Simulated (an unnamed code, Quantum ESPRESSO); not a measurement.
# Thickness dependence of honeycomb GaP, part 4 of 7

What does each added layer of honeycomb GaP bring in screening, and what does it do to the gap?

Quantum ESPRESSO 7.5; plane-wave DFT, LDA, GBRV ultrasoft pseudopotentials; geometry by the unnamed code with PAW datasets.

So far. Step 6 (Electrostatic potential, 1 layer): The slope in the vacuum is 0.100 eV/Å for an applied 0.10 V/Å, as it should be. Step 7 (Band structure, 1 layer: no field): Along this path the valence top lies at K and the conduction bottom at Γ.

**9. Relaxation with the unnamed code, 2 layers**

Level of this step: plane-wave DFT, PBE-D3(BJ), unnamed-code PAW (unnamed code).

System of this step: honeycomb GaP, 2 layers, AA' stacking. The cell holds 4 atoms: 2 P and 2 Ga. Its edges and angles: a = 3.900 Å, b = 3.900 Å, c = 21.100 Å, α = 90.0°, β = 90.0°, γ = 120.0°. It derives from GaP. Vacuum lies along c.

Contents of input.yaml:

```yaml
crystal:
  lattice:
    - [3.9, 0.0, 0.0]
    - [-1.95, 3.3774990748, 0.0]
    - [0.0, 0.0, 21.1]
  atoms:
    - { symbol: P, position: [0.6666666667, 0.3333333333, 0.4028436019] }
    - { symbol: Ga, position: [0.3333333333, 0.6666666667, 0.4218009479] }
    - { symbol: P, position: [0.3333333333, 0.6666666667, 0.5781990521] }
    - { symbol: Ga, position: [0.6666666667, 0.3333333333, 0.5971563981] }
kpoints:
  mp_grid: { grid: [6, 6, 1] }
hamiltonian:
  xc: pbe
  dispersion: d3bj
scf:
  occupations: { method: fermi_dirac, width: 0.05 }
  convergence: { dr2_threshold: 1.0e-08 }
efield:
  axis: 3
  dipole_correction: true
  ramp_position: 0.97
  ramp_width: 0.04
relax:
  f_tol: 0.01
  cell: { fix: [c, alpha, beta] }
output:
  write_potential: true
  write_density: true
  volumetric_format: npy
```

The run is started by

```console
$ dft run input.yaml --threads 2 --pin off --max-ram 4096MiB --backend cpu --events-out ev --progress --plain --runs-dir out
```

Numbers of over 12 decimals in the logs are rounded to 6 here.

What it wrote:

```text
[...]
Crystal: 4 atoms, lattice volume = 277.934 Å³
Basis set: ecut = 420 eV, 5495 PW (Γ), exchange–correlation on 54×54×288 points (8 copies of the dense FFT grid, shifted against one another)
Bands: 22, of which v1, the nominal top of the filled ones, is band 18 counted from 1 (17 counted from 0)
Symmetry: 6 space group operations
[...]
k-points: 7 of 36 (time reversal used)
[...]
SCF iter   1: F=—  HF=-9078.190924 eV  |F-HF|=—  |Δ(HF+E_count)|=         —  Δρ=2.06e-3  dr2=7.88e-2  ethr=1.77e-3  p=0.091 e·Å  D=5.95e-2 V/Å  ΔV_dip=-1.26 eV  dr2_dipole=2.89e-2  V_vac-E_F(+/−)=3.82/5.08 eV  ⟨swp⟩=8.6  Hψ=967  notcnv=0
[...]
SCF iter  10: F=-9078.172342 eV  HF=-9078.172342 eV  |F-HF|=2.25e-9  |Δ(HF+E_count)|=   6.31e-9  Δρ=4.99e-7  dr2=7.32e-10  ethr=2.78e-11  p=0.144 e·Å  D=9.41e-2 V/Å  ΔV_dip=-1.98 eV  dr2_dipole=1.70e-11  V_vac-E_F(+/−)=3.57/5.56 eV  ⟨swp⟩=9.1  Hψ=1070  notcnv=0
SCF 1 converged in 10 iterations: F = -9078.172342 eV  dr2 = 7.32e-10
[...]
relax step   1: F+E_penalty+E_count = -9078.17234214 eV  Δ(F+E_penalty+E_count) = +0.000e0 eV  max|allowed force component| = 2.083e-1 eV/Å  Δτ_max = 0.0000 Å  P = -0.354 GPa  Ω = 277.934 Å³  fix = [c, alpha, beta]  reactions: c -0.379 GPa  (10 SCF iters, accepted)
Crystal: 4 atoms, lattice volume = 276.191 Å³
Basis set: ecut = 420 eV, 5471 PW (Γ), exchange–correlation on 54×54×288 points (8 copies of the dense FFT grid, shifted against one another)
[...]
SCF iter  10: F=-9078.242468 eV  HF=-9078.242468 eV  |F-HF|=2.95e-9  |Δ(HF+E_count)|=   1.26e-9  Δρ=1.01e-6  dr2=3.12e-9  ethr=2.78e-11  p=0.151 e·Å  D=9.92e-2 V/Å  ΔV_dip=-2.09 eV  dr2_dipole=3.89e-10  V_vac-E_F(+/−)=3.51/5.61 eV  ⟨swp⟩=9.4  Hψ=1128  notcnv=0
SCF 2 converged in 10 iterations: F = -9078.242468 eV  dr2 = 3.12e-9
relax step   2: F+E_penalty+E_count = -9078.24246771 eV  Δ(F+E_penalty+E_count) = -7.013e-2 eV  max|allowed force component| = 2.854e-1 eV/Å  Δτ_max = 0.1927 Å  P = +0.004 GPa  Ω = 276.191 Å³  energy of the carried Pulay correction = +1.232e-4 eV  fix = [c, alpha, beta]  reactions: c -0.257 GPa  (10 SCF iters, accepted)
Crystal: 4 atoms, lattice volume = 278.893 Å³
Basis set: ecut = 420 eV, 5519 PW (Γ), exchange–correlation on 54×54×288 points (8 copies of the dense FFT grid, shifted against one another)
[...]
SCF iter   9: F=-9078.277396 eV  HF=-9078.277396 eV  |F-HF|=1.53e-8  |Δ(HF+E_count)|=   2.15e-7  Δρ=6.90e-7  dr2=1.89e-9  ethr=2.78e-11  p=0.169 e·Å  D=1.10e-1 V/Å  ΔV_dip=-2.31 eV  dr2_dipole=3.74e-11  V_vac-E_F(+/−)=3.55/5.87 eV  ⟨swp⟩=10.1  Hψ=1137  notcnv=0
SCF 3 converged in 9 iterations: F = -9078.277396 eV  dr2 = 1.89e-9
relax step   3: F+E_penalty+E_count = -9078.27739600 eV  Δ(F+E_penalty+E_count) = -3.493e-2 eV  max|allowed force component| = 1.903e-1 eV/Å  Δτ_max = 0.1971 Å  P = -0.039 GPa  Ω = 278.893 Å³  energy of the carried Pulay correction = -6.740e-5 eV  fix = [c, alpha, beta]  reactions: c +0.113 GPa  (9 SCF iters, accepted)
[... from here on, the SCF cycles and remarks between the steps are left out ...]
relax step   4: F+E_penalty+E_count = -9078.26672959 eV  Δ(F+E_penalty+E_count) = +1.067e-2 eV  max|allowed force component| = 2.397e-1 eV/Å  Δτ_max = 0.0936 Å  P = -0.410 GPa  Ω = 279.687 Å³  energy of the carried Pulay correction = -1.231e-4 eV  fix = [c, alpha, beta]  (8 SCF iters, rejected (line search))
relax step   5: F+E_penalty+E_count = -9078.28336974 eV  Δ(F+E_penalty+E_count) = -5.974e-3 eV  max|allowed force component| = 8.863e-2 eV/Å  Δτ_max = 0.0445 Å  P = -0.018 GPa  Ω = 278.100 Å³  energy of the carried Pulay correction = -1.167e-5 eV  fix = [c, alpha, beta]  reactions: c -0.069 GPa  (9 SCF iters, accepted)
relax step   6: F+E_penalty+E_count = -9078.29084631 eV  Δ(F+E_penalty+E_count) = -7.477e-3 eV  max|allowed force component| = 1.250e-1 eV/Å  Δτ_max = 0.0533 Å  P = -0.055 GPa  Ω = 279.170 Å³  energy of the carried Pulay correction = -8.684e-5 eV  fix = [c, alpha, beta]  reactions: c -0.129 GPa  (8 SCF iters, accepted)
relax step   7: F+E_penalty+E_count = -9078.31222985 eV  Δ(F+E_penalty+E_count) = -2.138e-2 eV  max|allowed force component| = 2.536e-1 eV/Å  Δτ_max = 0.0863 Å  P = -0.063 GPa  Ω = 280.418 Å³  energy of the carried Pulay correction = -1.741e-4 eV  fix = [c, alpha, beta]  reactions: c -0.208 GPa  (7 SCF iters, accepted)
relax step   8: F+E_penalty+E_count = -9078.41790591 eV  Δ(F+E_penalty+E_count) = -1.057e-1 eV  max|allowed force component| = 6.137e-1 eV/Å  Δτ_max = 0.1799 Å  P = -0.224 GPa  Ω = 283.075 Å³  energy of the carried Pulay correction = -3.587e-4 eV  fix = [c, alpha, beta]  reactions: c -0.390 GPa  (9 SCF iters, accepted)
relax step   9: F+E_penalty+E_count = -9078.61655445 eV  Δ(F+E_penalty+E_count) = -1.986e-1 eV  max|allowed force component| = 7.359e-1 eV/Å  Δτ_max = 0.1949 Å  P = -0.366 GPa  Ω = 282.056 Å³  energy of the carried Pulay correction = -2.881e-4 eV  fix = [c, alpha, beta]  reactions: c -0.361 GPa  (9 SCF iters, accepted)
relax step  10: F+E_penalty+E_count = -9078.75058758 eV  Δ(F+E_penalty+E_count) = -1.340e-1 eV  max|allowed force component| = 3.626e-1 eV/Å  Δτ_max = 0.1945 Å  P = -0.549 GPa  Ω = 280.289 Å³  energy of the carried Pulay correction = -1.651e-4 eV  fix = [c, alpha, beta]  reactions: c -0.317 GPa  (9 SCF iters, accepted)
relax step  11: F+E_penalty+E_count = -9078.78223206 eV  Δ(F+E_penalty+E_count) = -3.164e-2 eV  max|allowed force component| = 8.829e-2 eV/Å  Δτ_max = 0.0613 Å  P = +0.004 GPa  Ω = 273.103 Å³  energy of the carried Pulay correction = +3.433e-4 eV  fix = [c, alpha, beta]  reactions: c -0.127 GPa  (9 SCF iters, accepted)
relax step  12: F+E_penalty+E_count = -9078.78387844 eV  Δ(F+E_penalty+E_count) = -1.646e-3 eV  max|allowed force component| = 6.124e-3 eV/Å  Δτ_max = 0.0207 Å  P = +0.003 GPa  Ω = 273.680 Å³  energy of the carried Pulay correction = +3.019e-4 eV  fix = [c, alpha, beta]  reactions: c +0.010 GPa  (8 SCF iters, accepted)
[...]
SCF iter   5: F=-9078.783561 eV  HF=-9078.783561 eV  |F-HF|=6.23e-9  |Δ(HF+E_count)|=   7.16e-9  Δρ=5.19e-7  dr2=5.06e-9  ethr=2.78e-11  p=-0.000 e·Å  D=-2.23e-5 V/Å  ΔV_dip=0.00 eV  dr2_dipole=1.53e-9  V_vac-E_F(+/−)=5.28/5.28 eV  ⟨swp⟩=12.3  Hψ=1395  notcnv=0
SCF 13 converged in 5 iterations: F = -9078.783561 eV  dr2 = 5.06e-9
relax step  13: F+E_penalty+E_count = -9078.78356064 eV  Δ(F+E_penalty+E_count) = +3.178e-4 eV  max|allowed force component| = 6.161e-3 eV/Å  Δτ_max = 0.0000 Å  P = +0.003 GPa  Ω = 273.680 Å³  fix = [c, alpha, beta]  reactions: c +0.011 GPa  stress off target by 7.00e-4 GPa on what of the cell is left free  SCF on the basis re-selected at this cell (its energy is not comparable with the rows above)  (5 SCF iters)
[...]
SCF converged after 5 iterations
Free energy (F): -9078.783561 eV
[...]
Internal energy: -9078.783236 eV  (E = F + TS)
E sigma→0 (E₀):  -9078.783398 eV
Entropy (-TS):   -0.000325 eV (-0.081 meV/atom)
Fermi energy:    -1.597744 eV
Dipole field:    D = 0.000023 V/Å  (p = 0.000034 e·Å, saw-weighted, corrected)
Work function:   Φ+ = 5.2815 eV   Φ− = 5.2820 eV
[...]
--- Forces (eV/Å), atoms counted from 1 ---
  atom   1  P      0.00000000     0.00000000    -0.00427589
  atom   2  Ga     0.00000000    -0.00000000    -0.00518118
  atom   3  P      0.00000000    -0.00000000     0.00328008
  atom   4  Ga     0.00000000     0.00000000     0.00615569
  max |Σ_I F_I| component: 2.13e-5 eV/Å
--- Stress (GPa, compression-positive) ---
       -0.000700       0.000000       0.000000
        0.000000      -0.000700       0.000000
        0.000000       0.000000       0.011277
  P = ⅓ Tr σ = 0.0033 GPa (0.033 kbar)
--- Band table (eV; the first three rows and the last of 7) ---
  k-point 0: bands = [... 14 lower, -2.8386, -2.5195, -1.8637, -1.8637, -1.3668, 0.6174, 2.0862, 2.3788]
  k-point 1: bands = [... 14 lower, -3.5949, -3.3636, -2.3980, -2.2612, 0.0260, 1.5168, 2.0925, 2.5000]
  k-point 2: bands = [... 14 lower, -4.7865, -4.1158, -2.8801, -2.3791, -0.3557, 0.7740, 1.7953, 2.4317]
  k-point 6: bands = [... 14 lower, -6.3170, -4.7783, -3.3699, -3.3696, 1.4778, 1.4781, 1.9213, 4.3880]
--- Relaxed structure (12 steps of the walk, 11 accepted, 1 SCFs on fresh bases) ---
[...]
cell:  # Å, volume = 273.6804 Å³
    - [3.870038, 0, 0]
    - [-1.935019, 3.351552, 0]
    - [0, 0, 21.1]
  atoms:
    - { symbol: P, position: [0.666667, 0.333333, 0.419095] }
    - { symbol: Ga, position: [0.333333, 0.666667, 0.453291] }
    - { symbol: P, position: [0.333333, 0.666667, 0.580908] }
    - { symbol: Ga, position: [0.666667, 0.333333, 0.546705] }
```

The job ended after 29 s (2 threads of Arm Neoverse V1, shared host; peak memory 0.44 GiB).

Relaxation path:

```csv
step,energy less that of the first step (eV),largest force component (eV/Å),pressure (GPa),volume (Å³)
1,0.0000,0.2083,-0.35,277.93
2,-0.0701,0.2854,0.00,276.19
3,-0.1051,0.1903,-0.04,278.89
4,-0.0944,0.2397,-0.41,279.69
5,-0.1110,0.0886,-0.02,278.10
6,-0.1185,0.1250,-0.06,279.17
7,-0.1399,0.2536,-0.06,280.42
8,-0.2456,0.6137,-0.22,283.08
9,-0.4442,0.7359,-0.37,282.06
10,-0.5782,0.3626,-0.55,280.29
11,-0.6099,0.0883,0.00,273.10
12,-0.6115,0.0061,0.00,273.68
13*,-0.6112,0.0062,0.00,273.68
```

Relaxation steps marked * repeat the geometry before them on a plane-wave basis chosen anew for their cell, so energy and pressure can jump there. Relaxation step 4 was tried and not accepted.

```csv
cell as run,before,after,change
a (Å),3.900,3.870,-0.8 %
b (Å),3.900,3.870,-0.8 %
```

The atoms that moved most (Å, along periodic axes as changes of fractional coordinates times the final cell, across vacuum about the mean position):

```csv
atom,dx,dy,dz,length
Ga4,0.000,0.000,-1.065,1.065
Ga2,0.000,0.000,0.664,0.664
P1,0.000,0.000,0.343,0.343
P3,0.000,0.000,0.057,0.057
```

The relaxed structure:

```xyz
4
Lattice="3.8700 0.0000 0.0000 -1.9350 3.3516 0.0000 0.0000 0.0000 21.1000" Properties=species:S:1:pos:R:3
P     1.9350    1.1172    8.8429
Ga    0.0000    2.2344    9.5644
P     0.0000    2.2344   12.2572
Ga    1.9350    1.1172   11.5355
```

This step gave:

| Property | Result |
| --- | --- |
| free energy | -9078.7836 eV |
| energy at zero smearing | -9078.7834 eV |
| Fermi energy | -1.598 eV |
| gap by band count | 0.4969 eV |
| dipole along the normal | 3.44e-5 e·Å |
| vacuum level at the upper face over a Fermi level inside the gap | 5.281 eV |
| vacuum level at the lower face over a Fermi level inside the gap | 5.282 eV |

**10. SCF with pw.x, 2 layers: no field**

Level of this step: plane-wave DFT, LDA, GBRV ultrasoft pseudopotentials (Quantum ESPRESSO 7.5).

Contents of n2.f0.in:

```
&control
  prefix = 'n2.f0'
  outdir = './out'
  pseudo_dir = './pseudo'
  calculation = 'scf'
  tprnfor = .true.
  tefield = .true.
  dipfield = .true.
/
&system
  ibrav = 0
  nat = 4
  ntyp = 2
  ecutwfc = 40
  ecutrho = 200
  occupations = 'smearing'
  smearing = 'fd'
  degauss = 0.004
  edir = 3
  emaxpos = 0.97
  eopreg = 0.04
  eamp = 0.0
  nbnd = 28
/
&electrons
  conv_thr = 1e-09
  mixing_beta = 0.4
  electron_maxstep = 120
  mixing_mode = 'plain'
/
ATOMIC_SPECIES
  P   30.9738  p_lda_v1.5.uspp.F.UPF
  Ga  69.7230  ga_lda_v1.4.uspp.F.UPF
CELL_PARAMETERS angstrom
  3.87003834685273 0.00000000000000 0.00000000000000
  -1.93501917342637 3.35155152199440 -0.00000000000000
  0.00000000000000 0.00000000000000 21.10000000000000
ATOMIC_POSITIONS crystal
  P   0.666666666667 0.333333333333 0.419095247825
  Ga  0.333333333333 0.666666666667 0.453290890245
  P   0.333333333333 0.666666666667 0.580908449168
  Ga  0.666666666667 0.333333333333 0.546705412763
K_POINTS automatic
  6 6 1 0 0 0
```

The run is started by

```console
$ OMP_NUM_THREADS=1 mpirun -n 2 pw.x -nk 2 -in n2.f0.in > n2.f0.out
```

What it wrote:

```text
[banner, memory and clock lines left out]
Program PWSCF v.7.5 starts
[...]
number of electrons       =        48.00
     number of Kohn-Sham states=           28
     kinetic-energy cutoff     =      40.0000  Ry
     charge density cutoff     =     200.0000  Ry
[...]
number of k points=    20  Fermi-Dirac smearing, width (Ry)=  0.0040
[...]
Dense  grid:    88463 G-vectors     FFT dimensions: (  36,  36, 180)
[...]
negative rho (up, down):  2.862E-03 0.000E+00
[...]
Starting wfcs are   32 randomized atomic wfcs
[...]
negative rho (up, down):  1.495E-03 0.000E+00
[...]
estimated scf accuracy    <      12.90792802 Ry
[...]
negative rho (up, down):  1.157E-03 0.000E+00
[...]
estimated scf accuracy    <       3.03011432 Ry
[...]
negative rho (up, down):  8.775E-04 0.000E+00
[...]
estimated scf accuracy    <       0.22873682 Ry
[...]
negative rho (up, down):  7.494E-04 0.000E+00
[...]
estimated scf accuracy    <       0.03608429 Ry
[...]
negative rho (up, down):  6.469E-04 0.000E+00
[...]
estimated scf accuracy    <       0.00924277 Ry
[...]
negative rho (up, down):  5.853E-04 0.000E+00
[...]
estimated scf accuracy    <       0.00869945 Ry
[...]
negative rho (up, down):  5.482E-04 0.000E+00
[...]
estimated scf accuracy    <       0.00114216 Ry
[...]
negative rho (up, down):  5.296E-04 0.000E+00
[...]
estimated scf accuracy    <       0.00003494 Ry
[...]
negative rho (up, down):  5.171E-04 0.000E+00
[...]
estimated scf accuracy    <       0.00000278 Ry
[...]
negative rho (up, down):  5.095E-04 0.000E+00
[...]
estimated scf accuracy    <       0.00000019 Ry
[...]
negative rho (up, down):  5.050E-04 0.000E+00
[...]
estimated scf accuracy    <       0.00000001 Ry
[...]
negative rho (up, down):  5.022E-04 0.000E+00
[...]
Total length         38.2783 bohr
[...]
estimated scf accuracy    <          7.3E-09 Ry
[...]
negative rho (up, down):  4.980E-04 0.000E+00
[...]
Computed dipole along edir(3) :
        Dipole               -0.0000 Ry au,         -0.0001 Debye
        Dipole field         -0.0000 Ry au,
        Potential amp.        0.0000 Ry
        Total length         38.2783 bohr
[...]
the Fermi energy is    -1.7026 ev
!    total energy              =    -861.07731889 Ry
     estimated scf accuracy    <          5.8E-10 Ry
     smearing contrib. (-TS)   =      -0.00013897 Ry
     internal energy E=F+TS    =    -861.07717991 Ry
[...]
one-electron contribution =   -3373.93985662 Ry
     hartree contribution      =    1686.58343650 Ry
     xc contribution           =    -107.25858261 Ry
     ewald contribution        =     933.53782281 Ry
     electric field correction =       0.00000000 Ry
     convergence has been achieved in  13 iterations
     negative rho (up, down):  4.980E-04 0.000E+00
[...]
Total force =     0.015038     Total SCF correction =     0.000111
[...]
```

This step gave:

- free energy: -11715.5538 eV
- energy at zero smearing: -11715.5528 eV
- Fermi energy: -1.703 eV
- dipole along the normal: -2.08e-5 e·Å
- valence top, on the run's zero: -1.875 eV
- conduction bottom, on the run's zero: -1.571 eV
- gap by band count: 0.3040 eV

**11. Potential by pp.x, 2 layers**

Contents of n2.f0.pot.in:

```
&inputpp
  prefix = 'n2.f0'
  outdir = './out'
  filplot = 'n2.f0.pot.dat'
  plot_num = 11
/
```

The run is started by

```console
$ OMP_NUM_THREADS=1 mpirun -n 2 pp.x -in n2.f0.pot.in > n2.f0.pot.out
```

Read from the output:

```
slope of the potential above                                          : 3.64e-5 eV/Å
upper vacuum line continued to the top atoms, over the valence top    : 5.736 eV
slope of the potential below                                          : -3.09e-5 eV/Å
lower vacuum line continued to the bottom atoms, over the valence top : 5.735 eV
vacuum level at the upper face over the valence top of the mesh       : 5.736 eV
vacuum level at the lower face over the valence top of the mesh       : 5.736 eV
```

**12. SCF with pw.x, 2 layers: field 0.1 V/Å**

n2.f1.in is the input of step 10 with these lines changed:

```diff
@@ -1,3 +1,3 @@
 &control
-  prefix = 'n2.f0'
+  prefix = 'n2.f1'
   outdir = './out'
@@ -21,3 +21,3 @@
   eopreg = 0.04
-  eamp = 0.0
+  eamp = 0.00194469
   nbnd = 28
@@ -29,2 +29,3 @@
   mixing_mode = 'plain'
+  startingpot = 'file'
 /
```

The run is started by

```console
$ cp -r out/n2.f0.save out/n2.f1.save
$ OMP_NUM_THREADS=1 mpirun -n 2 pw.x -nk 2 -in n2.f1.in > n2.f1.out
```

What it wrote:

```text
[banner, memory and clock lines left out]
Program PWSCF v.7.5 starts
[...]
number of electrons       =        48.00
     number of Kohn-Sham states=           28
     kinetic-energy cutoff     =      40.0000  Ry
     charge density cutoff     =     200.0000  Ry
[...]
number of k points=    20  Fermi-Dirac smearing, width (Ry)=  0.0040
[...]
Dense  grid:    88463 G-vectors     FFT dimensions: (  36,  36, 180)
[...]
The initial density is read from file :
[...]
negative rho (up, down):  4.980E-04 0.000E+00
[...]
Starting wfcs are   32 randomized atomic wfcs
[...]
negative rho (up, down):  4.971E-04 0.000E+00
[...]
estimated scf accuracy    <       0.01259762 Ry
[...]
negative rho (up, down):  4.970E-04 0.000E+00
[...]
estimated scf accuracy    <       0.12874367 Ry
[...]
negative rho (up, down):  4.970E-04 0.000E+00
[...]
estimated scf accuracy    <       0.00001954 Ry
[...]
negative rho (up, down):  4.973E-04 0.000E+00
[...]
estimated scf accuracy    <       0.00000738 Ry
[...]
negative rho (up, down):  4.976E-04 0.000E+00
[...]
estimated scf accuracy    <       0.00000023 Ry
[...]
negative rho (up, down):  4.977E-04 0.000E+00
[...]
estimated scf accuracy    <       0.00000014 Ry
[...]
negative rho (up, down):  4.977E-04 0.000E+00
[...]
estimated scf accuracy    <          6.3E-09 Ry
[...]
negative rho (up, down):  4.977E-04 0.000E+00
[...]
estimated scf accuracy    <          1.8E-09 Ry
[...]
negative rho (up, down):  4.977E-04 0.000E+00
[...]
Computed dipole along edir(3) :
        Dipole                0.0775 Ry au,          0.1969 Debye
        Dipole field          0.0005 Ry au,
        E field amplitude [Ha a.u.]:  1.9447E-03
        Potential amp.        0.1085 Ry
        Total length         38.2783 bohr
[...]
the Fermi energy is    -1.6878 ev
!    total energy              =    -861.07746935 Ry
     estimated scf accuracy    <          1.2E-10 Ry
     smearing contrib. (-TS)   =      -0.00013903 Ry
     internal energy E=F+TS    =    -861.07733032 Ry
[...]
one-electron contribution =   -3373.93818660 Ry
     hartree contribution      =    1686.58188938 Ry
     xc contribution           =    -107.25859546 Ry
     ewald contribution        =     933.53782281 Ry
     electric field correction =      -0.00026045 Ry
     convergence has been achieved in   9 iterations
     negative rho (up, down):  4.977E-04 0.000E+00
[...]
Total force =     0.015085     Total SCF correction =     0.000084
[...]
```

This step gave:

- free energy: -11715.5558 eV
- energy at zero smearing: -11715.5549 eV
- Fermi energy: -1.688 eV
- dipole along the normal: 0.04099 e·Å
- valence top, on the run's zero: -1.860 eV
- conduction bottom, on the run's zero: -1.556 eV
- gap by band count: 0.3039 eV

**13. Electrostatic potential, 2 layers**

Contents of n2.f1.pot.in:

```
&inputpp
  prefix = 'n2.f1'
  outdir = './out'
  filplot = 'n2.f1.pot.dat'
  plot_num = 11
/
```

The run is started by

```console
$ OMP_NUM_THREADS=1 mpirun -n 2 pp.x -in n2.f1.pot.in > n2.f1.pot.out
```

Numbers from this step:

| Quantity | Value |
| --- | --- |
| slope of the potential above | 0.1000 eV/Å |
| upper vacuum line continued to the top atoms, over the valence top | 5.621 eV |
| slope of the potential below | 0.09996 eV/Å |
| lower vacuum line continued to the bottom atoms, over the valence top | 5.852 eV |

The slope in the vacuum is 0.100 eV/Å for an applied 0.10 V/Å, as it should be.

(Part 4 of 7 ends here.)

[Logs are printed without paths, hosts, clocks, repeated set-up lines and the standing remarks that a program may print on its own settings, such as how far it seeks lower states.]

[Hosts, paths, dates, database ids (printed as entryN), source tags and the programs' standing remarks are cut or masked in the printed files.]

[Maps of the electrostatic potential energy from the unnamed code leave out the sawtooth potential of an applied field or a dipole correction, so their vacuum need not be flat; planar profiles and work functions include it.]
